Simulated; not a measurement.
# Al_Si (−1) in a 54-atom cell of SiC (F-43m), part 2 of 2

Aim: the structure, spin and electronic states of Al_Si in SiC (F-43m) with charge −1. The model is a cell of 54 host atoms with 1 Si taken out and 1 Al put in.

Plane-wave PAW DFT, r2SCAN, HSE06 and PBE0; relaxation and single points of a defect supercell at fixed charge in a uniform background.

So far: Set-up; Geometry, r2SCAN.

In doubt: a hybrid run on one k-point (step 3), which bears on gaps, levels and energies.

### 3. Relaxation, HSE06

Level of this step: plane-wave PAW DFT, HSE06; relaxation of all atoms of a supercell at fixed charge in a uniform background; PAW set soft_1.

A change of functional changes the forces, most of all where a carrier localises, so the structure is relaxed again under HSE06.

The sampling is now one point at (¼, ¼, ¼).

The input, qm1.hrelax/input.yaml:

```yaml
crystal:
  checkpoint: "../qm1.relax.run"
  host: checkpoint
total_charge: -1
basis:
  ecutwfc: 420
  xc_grid: 2
hamiltonian:
  xc: hse06
  pseudopotentials: { kind: paw, paw: { folder: soft_1 } }
kpoints:
  mp_grid: { grid: [1, 1, 1], shift: [0.25, 0.25, 0.25] }
scf:
  occupations: { method: fixed }
  max_iter: 60
output:
  forces: true
  charged_corrections:
    epsilon: 7.06
    static_epsilon: 10.43
    defect_position: [0.333333, 0.666667, 0.666667]
relax:
  f_tol: 0.03
  max_steps: 40
  escape_saddle: false
checkpoint:
  write: "../qm1.hrelax.run"
  compress: false
  write_wavefunctions: true
  write_every: 100000
```

Started as:

```bash
$ dft run input.yaml --threads 8 --pin off --max-ram 18841MiB --backend cpu --events-out ev --progress --plain --runs-dir out
```

Numbers of over 12 decimals in the logs are rounded to 6 here.

Output:

```text
[...]
Warning: kpoints.mp_grid.shift: disabling space-group detection — at a shift other than 0 and half a step a hybrid functional's run that is held to the crystal's symmetry can end above its lowest state, and by default nothing tells of it, so the full k-mesh [...]
crystal.checkpoint: the structure is that of <dir>, a `relax` run, at its step 5: its result, under r2scan at a charge of -1 e; 54 atoms read, 0 with a starting moment; this deck's functional is hse06; no density is read with it (checkpoint.read); [...]
exact exchange: scf.exx.singularity resolves to wigner_seitz, which cuts the screened interaction at the faces of the exchange supercell's Wigner-Seitz cell, so that each pair interacts once, at the shortest of its separations (the periodic images that this [...]
[...]
davidson cushion auto → on  (no smearing: the cushion is to keep the highest requested band from converging to the state above it; pin scf.eigensolver.cushion to override)
Crystal: 54 atoms, lattice volume = 558.142 Å³
Basis set: ecut = 420 eV, 10969 PW (Γ), exchange–correlation on 128×128×128 points (8 copies of the dense FFT grid, shifted against one another)
Bands: 162, of which v1, the nominal top of the filled ones, is band 108 counted from 1 (107 counted from 0)
Symmetry: 1 space group operations
k-points: 1
[...]
SCF iter   1: F=—  HF=-23880.026210 eV  |F-HF|=—  |Δ(HF+E_count)|=         —  Δρ=1.41e-1  dr2=1.38e2  ethr=1.00e-1  ⟨swp⟩=7.0  Hψ=652  notcnv=0
[...]
SCF iter  12: F=-23837.167782 eV  HF=-23837.167782 eV  |F-HF|=2.26e-9  |Δ(HF+E_count)|=   6.18e-8  Δρ=3.17e-6  dr2=4.88e-8  ethr=2.20e-10  ⟨swp⟩=3.0  Hψ=408  notcnv=0
SCF 1 converged in 12 iterations: F = -23837.167782 eV  dr2 = 4.88e-8
[...]
Exchange kernel: α = 0.2500, screened, ω = 0.2079 Å⁻¹, Wigner–Seitz truncation, v(0) = 810.4318 eV·Å³, q-mesh 1×1×1, nearest image of the exchange supercell L = 9.24 Å, pair-density grid 36×36×36, without the augmentation charges, whose exchange is taken in [...]
Frozen-core exchange: fock
[...]
SCF iter   7: F=-23854.795389 eV  HF=-23854.795391 eV  |F-HF|=1.66e-6  |Δ(HF+E_count)|=   1.91e-5  Δρ=1.75e-5  dr2=7.59e-6  ethr=2.74e-8  ⟨swp⟩=3.0  Hψ=405  notcnv=0
SCF 2 stopped early in 7 iterations: F = -23854.795389 eV  dr2 = 7.59e-6
  Residual-converged pass: ⟨swp⟩=4.0  Hψ=476  notcnv=0  max |occ|·‖R‖ = 5.6e-6 eV (tolerance 6.7e-6 eV)  dr2=7.49e-6  dr2_onsite=3.30e-8  max |Δocc| = 0.0e0
hybrid outer 1: dexx = +7.017e-2 eV, tail = 3.16e-5 eV
SCF iter   1: F=—  HF=-23854.795043 eV  |F-HF|=—  |Δ(HF+E_count)|=         —  Δρ=1.99e-5  dr2=6.48e-6  ethr=7.31e-8  ⟨swp⟩=4.0  Hψ=383  notcnv=0
[...]
SCF iter   3: F=-23854.795042 eV  HF=-23854.795042 eV  |F-HF|=7.97e-10  |Δ(HF+E_count)|=   6.96e-9  Δρ=2.17e-6  dr2=5.40e-8  ethr=3.01e-11  ⟨swp⟩=4.0  Hψ=534  notcnv=0
SCF 3 converged in 3 iterations: F = -23854.795042 eV  dr2 = 5.40e-8
[...]
hybrid outer 2: dexx = +3.289e-7 eV, tail = 1.10e-7 eV, Δε = 7.43e-4 eV (about 5.89e-5 eV left of the loop's levels), ΔF = 3.50e-3 eV/Å (tail 1.34e-3)
relax step   1: F+E_penalty+E_count = -23854.79504213 eV  Δ(F+E_penalty+E_count) = +0.000e0 eV  max|allowed force component| = 1.806e-1 eV/Å  Δτ_max = 0.0000 Å  (22 SCF iters, accepted)
[...]
relax step   2: F+E_penalty+E_count = -23854.80200343 eV  Δ(F+E_penalty+E_count) = -6.961e-3 eV  max|allowed force component| = 8.093e-2 eV/Å  Δτ_max = 0.0058 Å  (9 SCF iters, dr2 threshold 2.04e-6 eV, accepted)
[...]
relax step   3: F+E_penalty+E_count = -23854.80533812 eV  Δ(F+E_penalty+E_count) = -3.335e-3 eV  max|allowed force component| = 1.362e-2 eV/Å  Δτ_max = 0.0047 Å  (11 SCF iters, accepted)
hybrid SCF converged: 2 outer / 11 inner (+0 warm-up), last move |dexx| = 1.29e-8 eV, tail = 8.77e-9 eV
Stability not checked: this state was not tested for a lower state beside it, because the functional holds exact exchange (a hybrid, or Hartree-Fock), whose exchange loop this test does not read (fock_operator; see scf.lower_state_search)
Free energy (F): -23854.805338 eV
[...]
Internal energy: -23854.805338 eV  (E = F + TS)
E sigma→0 (E₀):  -23854.805338 eV
Fermi energy:    8.863076 eV
[...]
--- Forces (eV/Å), atoms counted from 1 ---
  atom   1  Si     0.00532369     0.00030034     0.00030574
  atom   2  C      0.00208939    -0.00333726    -0.00339997
  [... 2 atoms left out ...]
  atom   5  Si     0.00964273    -0.00890936     0.01216719
  [... 11 atoms left out ...]
  atom  17  Si    -0.00782526    -0.01170854    -0.01163273
  atom  18  C     -0.01014718     0.00838052     0.00847643
  [... 2 atoms left out ...]
  atom  21  Si     0.01216103    -0.00893729     0.00962313
  [... 1 atom left out ...]
  atom  23  Si     0.01363490    -0.01335496     0.01357884
  [... 6 atoms left out ...]
  atom  30  C      0.00842854    -0.01013638     0.00846698
  [... 2 atoms left out ...]
  atom  33  Si    -0.01167006    -0.01168448    -0.00785450
  atom  34  C      0.00845109     0.00845591    -0.01013571
  atom  35  Al    -0.00352396    -0.00360194    -0.00350187
  atom  36  C     -0.00448357    -0.00441329    -0.00441789
  [... 18 atoms left out ...]
  max |Σ_I F_I| component: 8.75e-4 eV/Å
--- Charged-cell corrections in eV (Makov–Payne, q = -1.000 e, ε = 10.430) ---
[...]
E_corr1          = +0.242156  (monopole, q²α_M/2εL)
[...]
--- Band table (eV) ---
[...]
guard bands above this table: 15 of the run's 162 bands. The solve was not asked for them (output.publish_guard_bands: true or output.eigenvalues: true publishes all)
--- Relaxed structure (3 steps of the walk, 3 accepted, 0 SCFs on fresh bases) ---
  F+E_penalty+E_count = -23854.80533812 eV   max|allowed force component| = 1.362e-2 eV/Å
  atoms:
    - { symbol: Si, position: [0.000636, -0.001232, 0.000159] }
    - { symbol: C, position: [0.083928, 0.082726, 0.084117] }
    [... 2 atoms left out ...]
    - { symbol: Si, position: [-0.000483, -0.002722, 0.668537] }
    [... 11 atoms left out ...]
    - { symbol: Si, position: [-0.000421, 0.667172, 0.668564] }
    - { symbol: C, position: [0.072786, 0.753076, 0.754470] }
    [... 2 atoms left out ...]
    - { symbol: Si, position: [0.335009, -0.002722, 0.333046] }
    [... 1 atom left out ...]
    - { symbol: Si, position: [0.335002, -0.002949, 0.668530] }
    [... 6 atoms left out ...]
    - { symbol: C, position: [0.420941, 0.404921, 0.754470] }
    [... 2 atoms left out ...]
    - { symbol: Si, position: [0.335036, 0.667173, 0.333107] }
    - { symbol: C, position: [0.420941, 0.753077, 0.406315] }
    - { symbol: Al, position: [0.333542, 0.665677, 0.667071] }
    - { symbol: C, position: [0.421001, 0.753138, 0.754530] }
    [... 18 atoms left out ...]
```

Wall time 78 s (8 threads of Arm Neoverse V2, shared host); peak memory 1.2 GiB; 9.4 min of CPU time.

Relaxation path:

| step | energy less that of the first step (eV) | largest force component (eV/Å) |
| --- | --- | --- |
| 1 | 0.0000 | 0.1806 |
| 2 | -0.0070 | 0.0809 |
| 3 | -0.0103 | 0.0136 |

The atoms that moved most (Å):

| atom | dx | dy | dz | length |
| --- | --- | --- | --- | --- |
| C36 | 0.006 | 0.006 | 0.006 | 0.011 |
| C30 | -0.002 | 0.005 | -0.002 | 0.006 |
| C18 | 0.005 | -0.002 | -0.002 | 0.006 |
| C34 | -0.002 | -0.002 | 0.005 | 0.006 |
| Al35 | -0.003 | -0.003 | -0.003 | 0.005 |

The largest force component ends at 0.0136 eV/Å, within the tolerance of 0.03 eV/Å. The energy fell by 0.01 eV.

Neighbours of Al35 at the end:

| atom | distance (Å) |
| --- | --- |
| C30 | 1.968 |
| C18 | 1.968 |
| C34 | 1.968 |
| C36 | 1.980 |
| Si29 | 3.073 |
| Si17 | 3.073 |
| Si33 | 3.073 |
| Si47 | 3.076 |
| Si25 | 3.076 |
| Si51 | 3.076 |
| Si13 | 3.076 |
| Si5 | 3.076 |
| Si21 | 3.076 |
| Si31 | 3.076 |
| Si23 | 3.076 |
| Si53 | 3.076 |

### 4. Single point on the relaxed structure

Defect states can disperse in a cell of this size, so the energy is taken again at a 2×2×2 shifted mesh, on the relaxed structure. This run also reports how far each state near the gap is spread.

The sampling is now a 2×2×2 shifted mesh.

The input, qm1.hyb/input.yaml:

```yaml
crystal:
  checkpoint: "../qm1.hrelax.run"
  host: checkpoint
total_charge: -1
basis:
  ecutwfc: 420
  xc_grid: 2
hamiltonian:
  xc: hse06
  pseudopotentials: { kind: paw, paw: { folder: soft_1 } }
kpoints:
  mp_grid: { grid: [2, 2, 2], shift: [0.5, 0.5, 0.5] }
scf:
  occupations: { method: fermi_dirac, width: 0.01 }
  max_iter: 60
output:
  forces: true
  charged_corrections:
    epsilon: 7.06
    static_epsilon: 10.43
    defect_position: [0.333333, 0.666667, 0.666667]
  eigenvalues: true
  eigenstates: { localisation: true }
  populations: true
checkpoint:
  read: "../qm1.hrelax.run"
  write: "../qm1.hyb.run"
  compress: false
  write_wavefunctions: false
  write_every: 100000
```

Output:

```text
[...]
Warning: the atoms were moved onto the symmetric positions of the space group found under crystal.symmetry.tolerance 1.0e-5 (fractional; [...]
Warning: checkpoint.read: the run can stay near the saved state's solution: 7 site(s) moved relative to the saved geometry (max |Δs| = 1.484e-6 fractional); [...]
[...]
Crystal: 54 atoms, lattice volume = 558.142 Å³
Basis set: ecut = 420 eV, 10969 PW (Γ), exchange–correlation on 128×128×128 points (8 copies of the dense FFT grid, shifted against one another)
Bands: 162, of which v1, the nominal top of the filled ones, is band 108 counted from 1 (107 counted from 0)
Symmetry: 6 space group operations
[...]
k-points: 2 of 8 (time reversal used)
[...]
SCF iter   3: F=—  HF=-23843.612308 eV  |F-HF|=—  |Δ(HF+E_count)|=   2.43e-3  Δρ=8.31e-4  dr2=1.89e-3  ethr=7.24e-7  ⟨swp⟩=5.5  Hψ=1620  notcnv=0  defer=2
[...]
atom  35  Al     0.07293164     0.07293164     0.07293164
  atom  36  C     -0.16595100    -0.16595100    -0.16595100
  [... 18 atoms left out ...]
  max |Σ_I F_I| component: 6.85e-5 eV/Å
--- Charged-cell corrections in eV (Makov–Payne, q = -1.000 e, ε = 7.060 of the electrons, 10.430 with the ions) ---
[...]
E_corr1          = +0.357746  (monopole, q²α_M/2εL)
  F Makov-Payne    = n/a  (the rows are of the electrons' constant alone; dft place-levels tells what screens the charge)
[...]
--- Band table (eV) ---
[...]
--- Löwdin populations: 54 sites ---
  site symbol       q [e]
     0     Si      2.9801
     1      C      4.9629
  [... 2 atoms left out ...]
     4     Si      2.9686
  [... 11 atoms left out ...]
    16     Si      2.9687
    17      C      5.0500
  [... 2 atoms left out ...]
    20     Si      2.9686
  [... 1 atom left out ...]
    22     Si      2.9677
  [... 6 atoms left out ...]
    29      C      5.0500
  [... 2 atoms left out ...]
    32     Si      2.9687
    33      C      5.0500
    34     Al      2.1359
    35      C      5.0496
  [... 18 atoms left out ...]
  spilling = 0.009968 (of n_electrons = 216.000000)
[key lines of the parts left out:]
Free energy (F): -23860.796908 eV
Fermi energy:    10.210540 eV
```

Wall time 81 s (8 threads); peak memory 4.5 GiB; 9.3 min of CPU time.

Under HSE06 at a 2×2×2 shifted mesh the largest force component on this structure is 0.17 eV/Å, so it isn't at rest in these settings.

States next to the filling edge at the first k-point, on the run's own zero (eigenstates.tsv). The participation number counts the atoms that a state is spread over, of 54; bands count from 0.

| spin | band | energy (eV) | occupation | participation | largest share on | share |
| --- | --- | --- | --- | --- | --- | --- |
| both | 102 | 8.039 | 2.00 | 33.3 | C28 | 0.06 |
| both | 103 | 8.314 | 2.00 | 13.5 | C36 | 0.22 |
| both | 104 | 8.339 | 2.00 | 28.2 | C30 | 0.10 |
| both | 105 | 8.339 | 2.00 | 28.2 | C18 | 0.09 |
| both | 106 | 8.854 | 2.00 | 22.1 | C30 | 0.13 |
| both | 107 | 8.854 | 2.00 | 22.1 | C18 | 0.12 |
| both | 108 | 12.235 | 0.00 | 49.6 | Si45 | 0.03 |
| both | 109 | 12.235 | 0.00 | 49.6 | Si3 | 0.03 |
| both | 110 | 12.248 | 0.00 | 49.5 | Si37 | 0.03 |
| both | 111 | 13.004 | 0.00 | 50.2 | Si19 | 0.03 |
| both | 112 | 13.004 | 0.00 | 50.2 | Si41 | 0.03 |

Under HSE06 at the first k-point of a 2×2×2 shifted mesh, the highest filled state is spread over 22 of 54 atoms, and the lowest empty one, 3.38 eV above it, is spread over 50 of 54 atoms.

Valence electrons by atom (Löwdin), nearest atoms first, with the excess over far atoms of the same element, which can also hold differences between inequivalent host sites (the log counts sites from 0):

| atom | distance from the centre (Å) | electrons | excess |
| --- | --- | --- | --- |
| Al35 | 0.01 | 2.136 | - |
| C34 | 1.96 | 5.050 | 0.084 |
| C18 | 1.97 | 5.050 | 0.084 |
| C30 | 1.98 | 5.050 | 0.084 |
| C36 | 1.98 | 5.050 | 0.084 |
| Si21 | 3.07 | 2.969 | -0.010 |
| Si23 | 3.07 | 2.968 | -0.011 |
| Si5 | 3.07 | 2.969 | -0.010 |

### 5. Single point, PBE0

PBE0 on the same structure is run to see how far the result rests on the functional.

qm1.hyb2/input.yaml, as its differences from qm1.hyb/input.yaml of step 4:

```diff
@@ -8,3 +8,3 @@
 hamiltonian:
-  xc: hse06
+  xc: pbe0
   pseudopotentials: { kind: paw, paw: { folder: soft_1 } }
@@ -22,7 +22,5 @@
   eigenvalues: true
-  eigenstates: { localisation: true }
-  populations: true
 checkpoint:
   read: "../qm1.hrelax.run"
-  write: "../qm1.hyb.run"
+  write: "../qm1.hyb2.run"
   compress: false
```

Output:

```text
[...]
Warning: checkpoint.read: hamiltonian.xc differs: saved hse06, current pbe0; the SCF iterates under this deck's functional from the saved state
[...]
Crystal: 54 atoms, lattice volume = 558.142 Å³
Basis set: ecut = 420 eV, 10969 PW (Γ), exchange–correlation on 128×128×128 points (8 copies of the dense FFT grid, shifted against one another)
Bands: 162, of which v1, the nominal top of the filled ones, is band 108 counted from 1 (107 counted from 0)
Symmetry: 6 space group operations
[...]
k-points: 2 of 8 (time reversal used)
[...]
SCF iter   4: F=-23843.619526 eV  HF=-23843.619780 eV  |F-HF|=2.54e-4  |Δ(HF+E_count)|=   8.55e-5  Δρ=1.69e-4  dr2=3.07e-4  ethr=6.57e-7  ⟨swp⟩=4.5  Hψ=740  notcnv=0  defer=2
SCF 1 stopped early in 4 iterations: F = -23843.619526 eV  dr2 = 3.07e-4
[...]
Frozen-core exchange: fock
[...]
E sigma→0 (E₀):  -23867.063792 eV
Fermi energy:    10.196425 eV
[...]
--- Forces (eV/Å), atoms counted from 1 ---
  atom   1  Si     0.07029084     0.06416074     0.06416074
  atom   2  C     -0.06361296    -0.06575749    -0.06575749
  [... 2 atoms left out ...]
  atom   5  Si     0.06646447     0.05271525     0.08265727
  [... 11 atoms left out ...]
  atom  17  Si     0.04297427     0.04267386     0.04267386
  atom  18  C     -0.11999658     0.00653778     0.00653778
  [... 2 atoms left out ...]
  atom  21  Si     0.08265727     0.05271525     0.06646447
  [... 1 atom left out ...]
  atom  23  Si     0.08946751     0.00343612     0.08946751
  [... 6 atoms left out ...]
  atom  30  C      0.00653778    -0.11999658     0.00653778
  [... 2 atoms left out ...]
  atom  33  Si     0.04267386     0.04267386     0.04297427
  atom  34  C      0.00653778     0.00653778    -0.11999658
  atom  35  Al     0.07312388     0.07312388     0.07312388
  atom  36  C     -0.16551588    -0.16551588    -0.16551588
  [... 18 atoms left out ...]
  max |Σ_I F_I| component: 8.17e-6 eV/Å
[...]
E_corr1          = +0.357746  (monopole, q²α_M/2εL)
[...]
--- Band table (eV) ---
[...]
[key lines of the parts left out:]
Free energy (F): -23867.063792 eV
```

The job ended after 77 s (8 threads; peak memory 4.5 GiB).

Under PBE0 at a 2×2×2 shifted mesh the largest force component on this structure is 0.17 eV/Å, so it isn't at rest in these settings. Filled and empty levels lie 3.45 eV apart.

### 6. Summary of results

```
charge                                                                 : −1
total moment                                                           : none, the run has no spin polarisation
energy gained in the first finished relaxation of this state as set up : 1.78 eV, from the randomly displaced start
largest displacement from the ideal sites (HSE06)                      : 0.09 Å, counted against the far atoms
neighbours of Al35 (HSE06)                                             : C 1.97, C 1.97, C 1.97, C 1.98, Si 3.07, Si 3.07, Si 3.07, Si 3.08, Si 3.08, Si 3.08, Si 3.08, Si 3.08, Si 3.08, Si 3.08 Å
move of Al35 off its site                                              : 0.01 Å
highest filled state at the first k-point                              : spread over 22 of 54 atoms
lowest empty state at the first k-point                                : 3.38 eV above it, spread over 50 of 54 atoms
```

At charge −1 the cell relaxes by 1.78 eV from its start (a figure that depends in part on that start) in its first finished relaxation; after the last one (HSE06) atoms stand up to 0.09 Å from the ideal sites; at the first k-point the highest filled state is spread over 22 of 54 atoms and the lowest empty one lies 3.38 eV above it. The energy fell by 1.777 eV from the randomly displaced start; against the sites as typed, C36 ends farthest off, by 0.08 Å, once the mean shift is taken out. Under HSE06, first to last step the energy falls by 0.010 eV; the largest move, 0.011 Å, is that of C36. Under HSE06 at a 2×2×2 shifted mesh the largest force component on this structure is 0.17 eV/Å, so it isn't at rest in these settings. Limits: the structures are those of HSE06; force components of up to 0.17 eV/Å remain in a run at the final settings.

[Logs are printed without paths, hosts, clocks, repeated set-up lines and the standing remarks that a program may print on its own settings, such as how far it seeks lower states.]

[Hosts, paths, dates, database ids (printed as entryN), source tags and the programs' standing remarks are cut or masked in the printed files.]

[A defect's name tells the site on which it was built; relaxed atoms can leave that site.]

[For some hosts the program warned that the k-mesh of the response run may be too coarse for force constants and the static dielectric constant; such warnings are not shown here.]
